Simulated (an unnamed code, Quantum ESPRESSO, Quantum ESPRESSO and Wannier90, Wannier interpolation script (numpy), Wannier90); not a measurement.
# Berry curvature and Hall response of free-standing triangular Fe monolayer, spacing 2.394 A

Wanted: a Wannier model of free-standing triangular Fe monolayer, spacing 2.394 A with spin–orbit coupling, checked against the run, and its Hall response.

Main program and level: Quantum ESPRESSO and Wannier90; PBE, plane waves, spinors with spin–orbit coupling; Wannier interpolation.

Most raw output is cut from this account.

### 1. Starting point

The cell holds 1 atom: 1 Fe. Cell: a = 2.394 Å, b = 2.394 Å, c = 14.000 Å, α = 90.0°, β = 90.0°, γ = 120.0°. model lattice. Vacuum lies along c.

 

### 2. SCF on spinors

Anomalous and spin Hall currents need spin–orbit coupling here, so the states are spinors from the start. The run fixes the density and the energy scale for the windows of the Wannier step. With the coupling on, the direction of the moments lowers the symmetry and decides which components may be finite.

Starting order: parallel moments, majority spin along (0.00, 0.00, 1.00).

The input, scf.in:

```
&control
  calculation = 'scf', prefix = 'w', outdir = './tmp', pseudo_dir = './pseudo'
/
&system
  ibrav = 0, nat = 1, ntyp = 1
  ecutwfc = 77
  occupations = 'smearing', smearing = 'gauss', degauss = 0.009996
  nbnd = 29
  noncolin = .true., lspinorb = .true.
  starting_magnetization(1) = 0.262, angle1(1) = 0.0000, angle2(1) = 0.0000
/
&electrons
  conv_thr = 1e-09, mixing_beta = 0.7, mixing_mode = 'plain', electron_maxstep = 100
/
CELL_PARAMETERS angstrom
 2.39400000 0.00000000 0.00000000
 -1.19700000 2.07326500 0.00000000
 0.00000000 0.00000000 14.00000000
ATOMIC_SPECIES
 Fe 1.0 Fe.upf
ATOMIC_POSITIONS crystal
 Fe 0.00000000 0.00000000 0.50000000
K_POINTS automatic
 10 10 1 0 0 0
```

Started as:

```bash
OMP_NUM_THREADS=1 mpirun -n 2 pw.x -nk 2 -in scf.in > scf.out
```

It took 36 s on 2 MPI ranks of Arm Neoverse V1, shared host; 71 s of CPU time.

Numbers from this step:

- Fermi energy: -0.9006 eV
- magnetization: 0, 0, 2.61 μB
- absolute magnetization: 2.71 μB

Spin moment in the sphere by atom:

```csv
atom,x (μB),y (μB),z (μB),size
Fe1,0.00,0.00,2.57,2.57
```

The run ends ferromagnetic, in the typed pattern.

### 3. Reference path

A path that lies mostly off the mesh serves as the test of the interpolation.

The input, bands.in:

```
&control
  calculation = 'bands', prefix = 'w', outdir = './tmp', pseudo_dir = './pseudo', verbosity = 'low'
/
&system
  ibrav = 0, nat = 1, ntyp = 1
  ecutwfc = 77
  occupations = 'smearing', smearing = 'gauss', degauss = 0.009996
  nbnd = 29
  noncolin = .true., lspinorb = .true.
  starting_magnetization(1) = 0.262, angle1(1) = 0.0000, angle2(1) = 0.0000
/
&electrons
  conv_thr = 1e-09, mixing_beta = 0.7, mixing_mode = 'plain', electron_maxstep = 100, diago_full_acc = .true.
/
CELL_PARAMETERS angstrom
 2.39400000 0.00000000 0.00000000
 -1.19700000 2.07326500 0.00000000
 0.00000000 0.00000000 14.00000000
ATOMIC_SPECIES
 Fe 1.0 Fe.upf
ATOMIC_POSITIONS crystal
 Fe 0.00000000 0.00000000 0.50000000
K_POINTS crystal_b
4
 0.00000000 0.00000000 0.00000000 10
 0.49999998 0.00000002 0.00000000 10
 0.33333332 0.33333337 0.00000000 10
 0.00000000 0.00000000 0.00000000 10
```

Started as:

```bash
OMP_NUM_THREADS=1 mpirun -n 2 pw.x -nk 2 -in bands.in > bands.out
```

It took 51 s on 2 MPI ranks.

### 4. States on the Wannier mesh

This interface needs every point of a uniform mesh, without symmetry, and many empty states for the outer window.

The input, nscf.in:

```
&control
  calculation = 'nscf', prefix = 'w', outdir = './tmp', pseudo_dir = './pseudo', verbosity = 'low'
/
&system
  ibrav = 0, nat = 1, ntyp = 1
  ecutwfc = 77
  occupations = 'smearing', smearing = 'gauss', degauss = 0.009996
  nbnd = 89
  noncolin = .true., lspinorb = .true.
  starting_magnetization(1) = 0.262, angle1(1) = 0.0000, angle2(1) = 0.0000
  nosym = .true., noinv = .true.
/
&electrons
  conv_thr = 1e-09, mixing_beta = 0.7, mixing_mode = 'plain', electron_maxstep = 100, diago_full_acc = .true.
/
CELL_PARAMETERS angstrom
 2.39400000 0.00000000 0.00000000
 -1.19700000 2.07326500 0.00000000
 0.00000000 0.00000000 14.00000000
ATOMIC_SPECIES
 Fe 1.0 Fe.upf
ATOMIC_POSITIONS crystal
 Fe 0.00000000 0.00000000 0.50000000
K_POINTS crystal
49
 0.0000000000 0.0000000000 0.0000000000 0.02040816
 0.0000000000 0.1428571429 0.0000000000 0.02040816
 0.0000000000 0.2857142857 0.0000000000 0.02040816
 ... (the rest of the uniform mesh)
```

Started as:

```bash
OMP_NUM_THREADS=1 mpirun -n 2 pw.x -nk 2 -in nscf.in > nscf.out
```

Elapsed: 6.3 min, on 2 MPI ranks; 13 min of CPU time.

### 5. The interface to Wannier90

Overlaps between neighbouring points give spreads and the position operator; the spin matrices serve the spin current.

The input, pw2wan.in:

```
&inputpp
  outdir = './tmp', prefix = 'w', seedname = 'w'
  write_mmn = .true., write_amn = .true., write_spn = .true., spn_formatted = .true.
/
```

Started as:

```bash
OMP_NUM_THREADS=1 mpirun -n 2 pw2wannier90.x -in pw2wan.in > pw2wannier90.out
```

Wall time 59 s (2 MPI ranks); 2 min of CPU time.

### 6. Subspace and localisation

Wannier90 first disentangles the subspace, then fixes the gauge.

The input, w.win:

```
num_wann = 18
num_bands = 81
exclude_bands = 1-8
dis_win_max = 34.34
dis_froz_max = 2.1
dis_num_iter = 200
dis_conv_tol = 1e-7
dis_mix_ratio = 0.8
num_iter = 200
conv_tol = 1e-6
conv_window = 4
num_print_cycles = 50
guiding_centres = true
spinors = true
spn_formatted = true
write_u_matrices = true
begin projections
f=0.000000,0.000000,0.500000:s;p;d
end projections
begin unit_cell_cart
ang
 2.39400000 0.00000000 0.00000000
 -1.19700000 2.07326500 0.00000000
 0.00000000 0.00000000 14.00000000
end unit_cell_cart
begin atoms_frac
Fe 0.00000000 0.00000000 0.50000000
end atoms_frac
mp_grid = 7 7 1
begin kpoints
 0.0000000000 0.0000000000 0.0000000000
 0.0000000000 0.1428571429 0.0000000000
 0.0000000000 0.2857142857 0.0000000000
 ... (the rest of the uniform mesh)
end kpoints
```

Started as:

```bash
OMP_NUM_THREADS=1 mpirun -n 2 wannier90.x w > wannier90.out
```

Numbers from this step:

```
gauge-invariant spread : 13.38 Å²
diagonal spread        : 0.07276 Å²
off-diagonal spread    : 4.444 Å²
total spread           : 17.90 Å²
```

### 7. Check of the interpolation

Before any sum the model is held against the path.

The input, w.win:

```
(the same file with)
geninterp = true
```

Started as:

```bash
OMP_NUM_THREADS=1 postw90.x w > geninterp.out
```

Wannier model against the run's bands. Electronic bands along the path, in eV, zero at the Fermi level; # counts the bands kept:

```csv
point,#5,#6,#7,#8,#9,#10,#11,#12
Γ,-2.10,-0.93,-0.86,-0.44,0.01,0.16,0.27,0.27
halfway,-2.12,-1.11,-1.02,-0.62,-0.53,0.56,1.49,1.85
M,-1.33,-1.25,0.30,1.60,1.61,2.64,2.74,3.02
halfway,-1.77,-1.11,-0.93,0.70,0.95,1.68,4.72,5.79
K,-1.79,-0.71,-0.66,-0.15,-0.06,1.74,8.28,8.44
halfway,-2.09,-1.31,-0.93,-0.64,-0.17,0.74,1.59,2.16
Γ,-2.10,-0.93,-0.86,-0.44,0.01,0.16,0.27,0.27
```

The same for DFT:

```csv
point,#5,#6,#7,#8,#9,#10,#11,#12
Γ,-2.10,-0.93,-0.86,-0.44,0.01,0.16,0.27,0.27
M,-1.33,-1.24,0.30,1.58,1.61,2.59,2.73,3.02
K,-1.79,-0.76,-0.72,-0.16,-0.11,1.74,7.96,8.02
Γ,-2.10,-0.93,-0.86,-0.44,0.01,0.16,0.27,0.27
```

This step gave:

```
miss along the path near the Fermi energy, r.m.s.  : 0.0288 eV
miss along the path near the Fermi energy, largest : 0.2339 eV
```

### 8. Hall conductivity by postw90

postw90 sums the same curvature point by point at zero temperature, here on a coarse mesh as a check of size and sign.

The input, w.win:

```
(the same file with)
berry = true
berry_task = ahc
berry_kmesh = 77 77 1
berry_curv_adpt_kmesh = 5
berry_curv_adpt_kmesh_thresh = 50
fermi_energy_min = -1.9006
fermi_energy_max = 0.0994
fermi_energy_step = 0.1
```

Started as:

```bash
OMP_NUM_THREADS=1 mpirun -n 2 postw90.x w > ahc.out
```

T = 0 K, mesh [77, 77, 1]. The anomalous Hall conductivity, xy by shift of the Fermi energy, zero at the Fermi energy typed for the model:

```csv
shift of the Fermi energy (eV),"anomalous Hall conductivity, xy (e²/h)"
-1.000,-0.152
-0.900,-0.865
-0.800,-0.13
-0.700,0.248
-0.600,-0.514
-0.500,-0.389
-0.400,-0.398
-0.300,-1.18
-0.200,-0.806
-0.100,-1.66
0.000,-0.666
0.100,-0.821
0.200,-1.27
0.300,-0.939
0.400,-0.61
0.500,-0.353
0.600,-0.255
0.700,-0.219
0.800,-0.176
0.900,-0.153
1.000,-0.141
```

The scan is centred on the Fermi energy typed for the model. At zero temperature and on this coarse mesh it is a rough check: at zero shift it gives -0.666 against -0.768 from the script's dense sum, whose Fermi energy is moved by +29 meV.

### 9. Berry-phase sums

The Berry curvature peaks sharply where spin–orbit coupling splits states near the Fermi energy, so the sum is repeated on finer meshes, and a temperature smooths the occupation step.

A script takes Wannier90's subspace and gauge as they are, with no iterations of its own, and reads the exact spin matrices. Pairs of states closer than 0.02 eV are damped in the spin and orbital sums (the key broadening serves the optics alone). Meshes are rounded to multiples of the Wannier mesh, and the results are averaged over the point group, which imposes its zeros and equalities. The key l_leaves_out drops the listed p shells from the orbital operator. The cell holds 14.0 Å along the normal, vacuum included. Logs give S/cm of that cell; tables and results give the sheet's conductance, and components with a current or field along the normal have no meaning. The axis is that of the majority spin, which the programs print as a positive magnetization.

The input, berry.in:

```
seed = w
model = wannier90
reduce_mesh = true
fermi_energy = -0.90059
temperature = 300
threads = 2
electrons = 8
moments = 0.000 0.000 2.567
meshes = 77 77 1  168 168 1  252 252 1
outer_window = -7.27 34.34
frozen_window = -7.27 2.1
l_leaves_out = 2  # p shells of the metals
broadening = 0.1
plane = -0.5 -0.5 -0.0  1 0 0  0 1 0
plane_points = 61
node_window = 0.2
node_mesh = 14
```

Started as:

```bash
python berry.py berry.in
```

Run time: 8.4 s. Hardware: 2 threads; peak memory 0.24 GiB.

Counting electrons on the dense mesh moves the Fermi energy by +29 meV from the typed one; the mesh and smearing of the self-consistent run and the miss of the model all enter. All sums of the script use the moved value.

The model follows the run's bands within 1.5 eV of the Fermi energy to 29 meV r.m.s. and 234 meV at worst, inside the 50 and 400 meV that were set as limits.

On the meshes from coarse to fine the Hall conductance at 300 K reads -0.856, -0.770 and -0.768 e²/h. The last step changes it by under 1 %.

On the meshes from coarse to fine the spin Hall component z:xy at 300 K reads -0.060, -0.100 and -0.100 (hbar/e) e²/h. The value is small.

T = 300 K, mesh [252, 252, 1]. The anomalous Hall conductivity, xy by shift of the Fermi energy, zero at the neutral filling:

```csv
shift of the Fermi energy (eV),"anomalous Hall conductivity, xy (e²/h)"
-1.50,-0.294
-1.35,-0.821
-1.20,-1.04
-1.05,-0.412
-0.95,-0.951
-0.80,-0.166
-0.65,-0.365
-0.50,-0.514
-0.35,-1.16
-0.20,-1.84
-0.05,-0.904
0.00,-0.768
0.05,-0.883
0.20,-1.23
0.35,-0.994
0.50,-0.335
0.65,-0.222
0.80,-0.162
0.95,-0.141
1.05,-0.133
1.20,-0.33
1.35,-0.43
1.50,-0.196
```

T = 300 K, mesh [252, 252, 1]. The spin Hall conductivity, z:xy by shift of the Fermi energy, zero at the neutral filling:

```csv
shift of the Fermi energy (eV),"spin Hall conductivity, z:xy ((hbar/e) e²/h)"
-1.50,-0.032
-1.40,-0.078
-1.35,-0.243
-1.25,-0.538
-1.20,-0.215
-1.10,0.108
-1.00,0.382
-0.95,0.43
-0.85,0.174
-0.75,0.424
-0.70,0.484
-0.60,0.279
-0.55,0.218
-0.45,0.234
-0.35,0.394
-0.30,0.47
-0.20,0.089
-0.10,-0.215
-0.05,-0.122
0.00,-0.1
0.05,-0.129
0.10,-0.197
0.20,-0.371
0.30,-0.125
0.35,-0.004
0.45,-0.027
0.55,-0.022
0.60,-0.016
0.70,-0.007
0.75,-0.004
0.85,0
0.95,0.001
1.00,0.001
1.10,0
1.20,-0.012
1.25,-0.025
1.35,-0.069
1.40,-0.107
1.50,-0.091
```

Sign(Ω) log10(1 + |Ω|/Å²), Ω along z of the filled states over k along [1.0, 0.0, 0.0] and k along [0.0, 1.0, 0.0].

Values, 12 rows by 16 columns, each cell a mean:
```
 0.01  0.04  0.05  0.02  0.02  0.03  0.05  0.05  0.01  0.03  0.03  0.06  0.08  0.03  0.02  0.02
 0.03  0.22  0.20  0.06  0.03  0.03  0.09  0.46  0.42  0.04  0.02  0.09  0.41  0.32  0.08  0.03
 0.03  0.03  0.06  0.09  0.07  0.06  0.05  0.00  0.05  0.06  0.02  0.05  0.26  0.44  0.23  0.05
 0.04  0.03  0.04  0.06  0.09  0.14  0.21  0.16  0.08  0.03  0.04  0.03  0.04  0.07  0.07  0.04
 0.02  0.04  0.03  0.05  0.17  0.32  0.45  0.41  0.40  0.20  0.07  0.03  0.03  0.03  0.03  0.02
 0.03  0.32  0.11 -0.01  0.14  0.41  0.25 -0.04  0.13  0.39  0.17  0.07  0.07  0.21  0.11  0.01
 0.01  0.16  0.31  0.02  0.06  0.22  0.44  0.04 -0.06  0.21  0.34  0.12  0.09  0.13  0.23  0.03
 0.03  0.03  0.04  0.05  0.04  0.08  0.19  0.34  0.38  0.50  0.38  0.18  0.08  0.05  0.03  0.04
 0.04  0.07  0.07  0.04  0.01  0.03  0.07  0.10  0.14  0.23  0.19  0.10  0.05  0.03  0.01  0.01
 0.05  0.23  0.44  0.26  0.05  0.03  0.07  0.10  0.07  0.06  0.05  0.02 -0.04  0.09  0.09  0.03
 0.03  0.07  0.31  0.39  0.09  0.04  0.05  0.22  0.24  0.04  0.03  0.03  0.05  0.37  0.42  0.05
 0.02  0.03  0.05  0.06  0.05  0.03  0.03  0.01  0.03  0.03  0.02  0.03  0.03  0.03  0.06  0.01
```
Columns: k along [1.0, 0.0, 0.0] from -0.5 to 0.5; rows upwards: k along [0.0, 1.0, 0.0] from -0.5 to 0.5.

### 10. A check by hand

The log gives -212.6 S/cm for a cell 14.00 Å high. A sheet's conductance is that value times the height: -212.6 S/cm × 14.00×10⁻⁸ cm = -2.977×10⁻⁵ S. One quantum is e²/h = 3.874×10⁻⁵ S, so the sheet carries -0.768 e²/h, whatever the vacuum.

### 11. Results

| Item | Value |
| --- | --- |
| state | ferromagnetic |
| anomalous Hall conductivity at 300 K, σ_xy | -0.768 e²/h |
| anomalous Nernst conductivity at 300 K | -0.091 nA/K, in doubt |
| spin Hall conductivity z:xy (spin:current,field) at 300 K | -0.1 (hbar/e) e²/h |
| Wannier functions | 18, miss along the path 29 meV r.m.s. near the Fermi energy |

In words: At 300 K the intrinsic Hall conductivity of the sheet is -0.768 e²/h. The spin Hall conductivity z:xy is -0.1 (hbar/e) e²/h. Within ±1.0 eV this spin Hall component is largest in size, about 0.48, with the Fermi energy shifted by -0.70 eV, and it changes sign in that range; away from zero shift the mesh wasn't checked. In doubt: the Nernst value (on a common mesh the model from a second program gives -0.616 against -0.0912 for one component) and the spin Hall value (on a common mesh the model from a second program gives 0.00289 against -0.1 for one component). A shift of the Fermi energy by ±0.1 eV moves the largest component between -1.31 and -0.768 e²/h, so doping, disorder or another functional can change it much. The curvature is concentrated in small spots (up to 230 Å² on the map), which is why the sums need dense meshes. In the results only the spin Hall component with the spin along the moments is given; where spin–orbit splittings are small, it also hangs on the damping of close pairs (0.02 eV here). Only the intrinsic part is computed; wherever there are carriers, scattering adds side-jump and skew parts of either sign. The typed magnetic state was kept; it was not shown to be the lowest, and a real sample may order otherwise. The atoms were not relaxed.

[Logs and program files are shortened in this print: banners, set-up blocks, solver, clock and traceback lines can be left out without a mark of their own.]

[Logs are printed without paths, hosts, clocks, repeated set-up lines and the standing remarks that a program may print on its own settings, such as how far it seeks lower states.]

[Hosts, paths, dates, database ids (printed as entryN), source tags and the programs' standing remarks are cut or masked in the printed files.]

[Where a cell is said to come from a database of computed structures, the database is the Materials Project.]

[Lattice constants of own cells that a recipe calls measured were typed without a cited source.]

[This study's Quantum ESPRESSO runs used version 7.5.]
